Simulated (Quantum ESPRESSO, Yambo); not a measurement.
# AlAs (honeycomb monolayer): a self-consistent loop beyond G0W0, cycle by cycle, part 2 of 2

How far does self-consistency move the gap of AlAs (honeycomb monolayer)?

Quantum ESPRESSO 7.5 and Yambo 5.3.0; PBE and many-body steps on it, plane waves. Known limits of the many-body steps: not at the basis limit; no spin-orbit coupling.

So far. Step 5 (evGW0, cycle 1): Against G0W0 in Yambo (6×6×1 mesh, 69 bands, screening to 74.8 eV, Godby-Needs plasmon pole), the gap moves by +0.224 eV. Step 6 (evGW0, cycle 2): Against the cycle before, the gap moves by +0.031 eV.

## Step 7: evGW0, cycle 3

Level of this step: evGW0 on PBE, plane waves, norm-conserving pseudopotentials (Yambo).

Contents of gw4.in:

```
HF_and_locXC
gw0
dyson
ppa
em1d
rim_cut
rim_w
RandQpts= 3000000
RandGvec= 100 RL
CUTGeo= "slab z"
RandGvecW= 9 RL
EXXRLvcs= 100 Ry
VXCRLvcs= 400 Ry
Chimod= "HARTREE"
% BndsRnXp
 1 | 69 |
%
NGsBlkXp= 5.5 Ry
% LongDrXp
 1 | 1 | 0 |
%
% GbndRnge
 1 | 69 |
%
DysSolver= "n"
ExtendOut
PPAPntXp= 27.21138 eV
% QPkrange
 1 | 7 | 10 | 17 |
%
GfnQPdb= "E < ./gw3_fix/ndb.QP"
```

The run is started by

```sh
$ OMP_NUM_THREADS=1 mpirun -n 4 yambo -F gw4.in -J gw4,gw1_W -C gw4 > gw4.log
```

What it wrote:

```text
 Yambo, version 5.3.0

 [02] CORE Variables Setup
 =========================

  [... cell, symmetries and grids as in the set-up ...]

  [02.05] Energies & Occupations
  ==============================

  [X] === General ===
  [X] Electronic Temperature                        :  0.000000  0.000000 [eV K]
  [X] Bosonic    Temperature                        :  0.000000  0.000000 [eV K]
  [X] Finite Temperature mode                       : no
  [X] El. density                                   :  0.13014E+24 [cm-3]
[...]
Sx RL components                                 :  22693

  QP @ state[ 1 ] K range                          :   1   7
  QP @ state[ 1 ] b range                          :  10  17
  GF energies kind                                 : Perdew, Burke & Ernzerhof(X)+Perdew, Burke & Ernzerhof(C)+ E < ./gw1/ndb.QP + @E Fit+ E < ./gw2_fix/
  GF WF`s kind                                     : Perdew, Burke & Ernzerhof(X)+Perdew, Burke & Ernzerhof(C)
  Xs energies kind                                 : Perdew, Burke & Ernzerhof(X)+Perdew, Burke & Ernzerhof(C)
  Xs WF`s kind                                     : Perdew, Burke & Ernzerhof(X)+Perdew, Burke & Ernzerhof(C)

 [16] Game Over & Game summary
```

This step gave:

| Property | Result |
| --- | --- |
| quasiparticle gap on the mesh | 3.365 eV |
| gap of the density functional on the mesh | 1.687 eV |
| k of the valence top | 0.3333, 0.3333, 0 |
| k of the conduction bottom | 0, 0, 0 |
| least direct quasiparticle gap on the computed points | 3.486 eV |

Against the cycle before, the gap moves by +0.004 eV.

The program's own table gives 3.687 eV, which is too large where the input levels are shifted: this version takes Σc at the unshifted level E₀, yet steps from the shifted one. The value above is the Newton step from E₀, E₀ + Z(Σc + Σx − Vxc), rebuilt from the printed columns.

## Step 8: evGW, cycle 1

This step: evGW on PBE, plane waves, norm-conserving pseudopotentials.

gw5.in, as its differences from gw4.in of step 7:

```diff
@@ -30,2 +30,3 @@
 %
-GfnQPdb= "E < ./gw3_fix/ndb.QP"
+GfnQPdb= "E < ./gw1/ndb.QP"
+XfnQPdb= "E < ./gw1/ndb.QP"
```

The run is started by

```sh
$ OMP_NUM_THREADS=1 mpirun -n 4 yambo -F gw5.in -J gw5 -C gw5 > gw5.log
```

What it wrote:

```text
 Yambo, version 5.3.0

 [02] CORE Variables Setup
 =========================

  [... cell, symmetries and grids as in the set-up ...]

  [02.05] Energies & Occupations
  ==============================

  [X] === General ===
  [X] Electronic Temperature                        :  0.000000  0.000000 [eV K]
  [X] Bosonic    Temperature                        :  0.000000  0.000000 [eV K]
  [X] Finite Temperature mode                       : no
  [X] El. density                                   :  0.13014E+24 [cm-3]
[...]
Sx RL components                                 :  22693

  QP @ state[ 1 ] K range                          :   1   7
  QP @ state[ 1 ] b range                          :  10  17
  GF energies kind                                 : Perdew, Burke & Ernzerhof(X)+Perdew, Burke & Ernzerhof(C)+ E < ./gw1/ndb.QP + @E Fit
  GF WF`s kind                                     : Perdew, Burke & Ernzerhof(X)+Perdew, Burke & Ernzerhof(C)
  Xs energies kind                                 : Perdew, Burke & Ernzerhof(X)+Perdew, Burke & Ernzerhof(C)
  Xs WF`s kind                                     : Perdew, Burke & Ernzerhof(X)+Perdew, Burke & Ernzerhof(C)

 [18] Game Over & Game summary
```

Numbers from this step:

- quasiparticle gap on the mesh: 3.589 eV
- gap of the density functional on the mesh: 1.687 eV
- k of the valence top: 0.3333, 0.3333, 0
- k of the conduction bottom: 0, 0, 0
- least direct quasiparticle gap on the computed points: 3.743 eV

Against G0W0 in Yambo (6×6×1 mesh, 69 bands, screening to 74.8 eV, Godby-Needs plasmon pole), the gap moves by +0.484 eV.

The program's own table gives 3.836 eV, which is too large where the input levels are shifted: this version takes Σc at the unshifted level E₀, yet steps from the shifted one. The value above is the Newton step from E₀, E₀ + Z(Σc + Σx − Vxc), rebuilt from the printed columns.

## Step 9: evGW, cycle 2

gw6.in, as its differences from gw5.in of step 8:

```diff
@@ -30,3 +30,3 @@
 %
-GfnQPdb= "E < ./gw1/ndb.QP"
-XfnQPdb= "E < ./gw1/ndb.QP"
+GfnQPdb= "E < ./gw5_fix/ndb.QP"
+XfnQPdb= "E < ./gw5_fix/ndb.QP"
```

The run is started by

```sh
$ OMP_NUM_THREADS=1 mpirun -n 4 yambo -F gw6.in -J gw6 -C gw6 > gw6.log
```

What it wrote:

```text
 Yambo, version 5.3.0

 [02] CORE Variables Setup
 =========================

  [... cell, symmetries and grids as in the set-up ...]

  [02.05] Energies & Occupations
  ==============================

  [X] === General ===
  [X] Electronic Temperature                        :  0.000000  0.000000 [eV K]
  [X] Bosonic    Temperature                        :  0.000000  0.000000 [eV K]
  [X] Finite Temperature mode                       : no
  [X] El. density                                   :  0.13014E+24 [cm-3]
[...]
Sx RL components                                 :  22693

  QP @ state[ 1 ] K range                          :   1   7
  QP @ state[ 1 ] b range                          :  10  17
  GF energies kind                                 : Perdew, Burke & Ernzerhof(X)+Perdew, Burke & Ernzerhof(C)+ E < ./gw1/ndb.QP + @E Fit+ E < ./gw5_fix/
  GF WF`s kind                                     : Perdew, Burke & Ernzerhof(X)+Perdew, Burke & Ernzerhof(C)
  Xs energies kind                                 : Perdew, Burke & Ernzerhof(X)+Perdew, Burke & Ernzerhof(C)
  Xs WF`s kind                                     : Perdew, Burke & Ernzerhof(X)+Perdew, Burke & Ernzerhof(C)

 [18] Game Over & Game summary
```

This step gave:

- quasiparticle gap on the mesh: 3.733 eV
- gap of the density functional on the mesh: 1.687 eV
- k of the valence top: 0.3333, 0.3333, 0
- k of the conduction bottom: 0, 0, 0
- least direct quasiparticle gap on the computed points: 3.904 eV

Against the cycle before, the gap moves by +0.144 eV.

The program's own table gives 4.036 eV, which is too large where the input levels are shifted: this version takes Σc at the unshifted level E₀, yet steps from the shifted one. The value above is the Newton step from E₀, E₀ + Z(Σc + Σx − Vxc), rebuilt from the printed columns.

## Step 10: evGW, cycle 3

gw7.in, as its differences from gw6.in of step 9:

```diff
@@ -30,3 +30,3 @@
 %
-GfnQPdb= "E < ./gw5_fix/ndb.QP"
-XfnQPdb= "E < ./gw5_fix/ndb.QP"
+GfnQPdb= "E < ./gw6_fix/ndb.QP"
+XfnQPdb= "E < ./gw6_fix/ndb.QP"
```

The run is started by

```sh
$ OMP_NUM_THREADS=1 mpirun -n 4 yambo -F gw7.in -J gw7 -C gw7 > gw7.log
```

What it wrote:

```text
 Yambo, version 5.3.0

 [02] CORE Variables Setup
 =========================

  [... cell, symmetries and grids as in the set-up ...]

  [02.05] Energies & Occupations
  ==============================

  [X] === General ===
  [X] Electronic Temperature                        :  0.000000  0.000000 [eV K]
  [X] Bosonic    Temperature                        :  0.000000  0.000000 [eV K]
  [X] Finite Temperature mode                       : no
  [X] El. density                                   :  0.13014E+24 [cm-3]
[...]
Sx RL components                                 :  22693

  QP @ state[ 1 ] K range                          :   1   7
  QP @ state[ 1 ] b range                          :  10  17
  GF energies kind                                 : Perdew, Burke & Ernzerhof(X)+Perdew, Burke & Ernzerhof(C)+ E < ./gw1/ndb.QP + @E Fit+ E < ./gw5_fix/
  GF WF`s kind                                     : Perdew, Burke & Ernzerhof(X)+Perdew, Burke & Ernzerhof(C)
  Xs energies kind                                 : Perdew, Burke & Ernzerhof(X)+Perdew, Burke & Ernzerhof(C)
  Xs WF`s kind                                     : Perdew, Burke & Ernzerhof(X)+Perdew, Burke & Ernzerhof(C)

 [18] Game Over & Game summary
```

This step gave:

- quasiparticle gap on the mesh: 3.776 eV
- gap of the density functional on the mesh: 1.687 eV
- k of the valence top: 0.3333, 0.3333, 0
- k of the conduction bottom: 0, 0, 0
- least direct quasiparticle gap on the computed points: 3.954 eV

Against the cycle before, the gap moves by +0.043 eV.

The program's own table gives 4.093 eV, which is too large where the input levels are shifted: this version takes Σc at the unshifted level E₀, yet steps from the shifted one. The value above is the Newton step from E₀, E₀ + Z(Σc + Σx − Vxc), rebuilt from the printed columns.

## Step 11: evGW, cycle 4

gw8.in, as its differences from gw7.in of step 10:

```diff
@@ -30,3 +30,3 @@
 %
-GfnQPdb= "E < ./gw6_fix/ndb.QP"
-XfnQPdb= "E < ./gw6_fix/ndb.QP"
+GfnQPdb= "E < ./gw7_fix/ndb.QP"
+XfnQPdb= "E < ./gw7_fix/ndb.QP"
```

The run is started by

```sh
$ OMP_NUM_THREADS=1 mpirun -n 4 yambo -F gw8.in -J gw8 -C gw8 > gw8.log
```

What it wrote:

```text
 Yambo, version 5.3.0

 [02] CORE Variables Setup
 =========================

  [... cell, symmetries and grids as in the set-up ...]

  [02.05] Energies & Occupations
  ==============================

  [X] === General ===
  [X] Electronic Temperature                        :  0.000000  0.000000 [eV K]
  [X] Bosonic    Temperature                        :  0.000000  0.000000 [eV K]
  [X] Finite Temperature mode                       : no
  [X] El. density                                   :  0.13014E+24 [cm-3]
[...]
Sx RL components                                 :  22693

  QP @ state[ 1 ] K range                          :   1   7
  QP @ state[ 1 ] b range                          :  10  17
  GF energies kind                                 : Perdew, Burke & Ernzerhof(X)+Perdew, Burke & Ernzerhof(C)+ E < ./gw1/ndb.QP + @E Fit+ E < ./gw5_fix/
  GF WF`s kind                                     : Perdew, Burke & Ernzerhof(X)+Perdew, Burke & Ernzerhof(C)
  Xs energies kind                                 : Perdew, Burke & Ernzerhof(X)+Perdew, Burke & Ernzerhof(C)
  Xs WF`s kind                                     : Perdew, Burke & Ernzerhof(X)+Perdew, Burke & Ernzerhof(C)

 [18] Game Over & Game summary
```

This step gave:

```yaml
quasiparticle_gap_on_the_mesh: 3.789 eV
gap_of_the_density_functional_on_the_mesh: 1.687 eV
k_of_the_valence_top: 0.3333, 0.3333, 0
k_of_the_conduction_bottom: 0, 0, 0
least_direct_quasiparticle_gap_on_the_computed_points: 3.969 eV
```

Against the cycle before, the gap moves by +0.013 eV.

The program's own table gives 4.110 eV, which is too large where the input levels are shifted: this version takes Σc at the unshifted level E₀, yet steps from the shifted one. The value above is the Newton step from E₀, E₀ + Z(Σc + Σx − Vxc), rebuilt from the printed columns.

## Step 12: evGW, cycle 5

gw9.in, as its differences from gw8.in of step 11:

```diff
@@ -30,3 +30,3 @@
 %
-GfnQPdb= "E < ./gw7_fix/ndb.QP"
-XfnQPdb= "E < ./gw7_fix/ndb.QP"
+GfnQPdb= "E < ./gw8_fix/ndb.QP"
+XfnQPdb= "E < ./gw8_fix/ndb.QP"
```

The run is started by

```sh
$ OMP_NUM_THREADS=1 mpirun -n 4 yambo -F gw9.in -J gw9 -C gw9 > gw9.log
```

What it wrote:

```text
 Yambo, version 5.3.0

 [02] CORE Variables Setup
 =========================

  [... cell, symmetries and grids as in the set-up ...]

  [02.05] Energies & Occupations
  ==============================

  [X] === General ===
  [X] Electronic Temperature                        :  0.000000  0.000000 [eV K]
  [X] Bosonic    Temperature                        :  0.000000  0.000000 [eV K]
  [X] Finite Temperature mode                       : no
  [X] El. density                                   :  0.13014E+24 [cm-3]
[...]
Sx RL components                                 :  22693

  QP @ state[ 1 ] K range                          :   1   7
  QP @ state[ 1 ] b range                          :  10  17
  GF energies kind                                 : Perdew, Burke & Ernzerhof(X)+Perdew, Burke & Ernzerhof(C)+ E < ./gw1/ndb.QP + @E Fit+ E < ./gw5_fix/
  GF WF`s kind                                     : Perdew, Burke & Ernzerhof(X)+Perdew, Burke & Ernzerhof(C)
  Xs energies kind                                 : Perdew, Burke & Ernzerhof(X)+Perdew, Burke & Ernzerhof(C)
  Xs WF`s kind                                     : Perdew, Burke & Ernzerhof(X)+Perdew, Burke & Ernzerhof(C)

 [18] Game Over & Game summary
```

Numbers from this step:

```yaml
quasiparticle_gap_on_the_mesh: 3.793 eV
gap_of_the_density_functional_on_the_mesh: 1.687 eV
k_of_the_valence_top: 0.3333, 0.3333, 0
k_of_the_conduction_bottom: 0, 0, 0
least_direct_quasiparticle_gap_on_the_computed_points: 3.973 eV
```

Against the cycle before, the gap moves by +0.004 eV.

The program's own table gives 4.115 eV, which is too large where the input levels are shifted: this version takes Σc at the unshifted level E₀, yet steps from the shifted one. The value above is the Newton step from E₀, E₀ + Z(Σc + Σx − Vxc), rebuilt from the printed columns.

## Step 13: Side by side

```tsv
run	mesh	bands	screening cutoff (eV)	DFT gap (eV)	gap on the mesh (eV)	direct (eV)
G0W0	6×6×1	69	74.8	1.687	3.105	3.251
evGW0, cycle 1	6×6×1	69	74.8	1.687	3.330	3.450
evGW0, cycle 2	6×6×1	69	74.8	1.687	3.361	3.481
evGW0, cycle 3	6×6×1	69	74.8	1.687	3.365	3.486
evGW, cycle 1	6×6×1	69	74.8	1.687	3.589	3.743
evGW, cycle 2	6×6×1	69	74.8	1.687	3.733	3.904
evGW, cycle 3	6×6×1	69	74.8	1.687	3.776	3.954
evGW, cycle 4	6×6×1	69	74.8	1.687	3.789	3.969
evGW, cycle 5	6×6×1	69	74.8	1.687	3.793	3.973
```

## Step 14: Outcome

- G0W0: 3.105 eV
- evGW0, cycle 1: 3.330 eV
- evGW0, cycle 2: 3.361 eV
- evGW0, cycle 3: 3.365 eV
- evGW, cycle 1: 3.589 eV
- evGW, cycle 2: 3.733 eV
- evGW, cycle 3: 3.776 eV
- evGW, cycle 4: 3.789 eV
- evGW, cycle 5: 3.793 eV
- known limits: not at the basis limit; no spin-orbit coupling

In words: evGW0 ends at 3.36 eV, +0.26 eV from G0W0, after 3 cycles; the last moved the gap by 0.004 eV. evGW ends at 3.79 eV, +0.69 eV from G0W0, after 5 cycles; the last moved the gap by 0.004 eV. Bands and cutoff are finite, so the gap is not at the basis limit. The miss can reach some tenths of an eV and take either sign; the mesh is an error of its own. The many-body steps are scalar-relativistic: spin-orbit coupling is not in them.

[Paths, hosts, dates, memory and timing lines, banners, echoed tables and standing remarks are left out of the program output.]

[Logs are printed without paths, hosts, clocks, repeated set-up lines and the standing remarks that a program may print on its own settings, such as how far it seeks lower states.]

[Runs of the session that timed out or met a known fault of the program may be left out.]

[Hosts, paths, dates, database ids (printed as entryN), source tags and the programs' standing remarks are cut or masked in the printed files.]
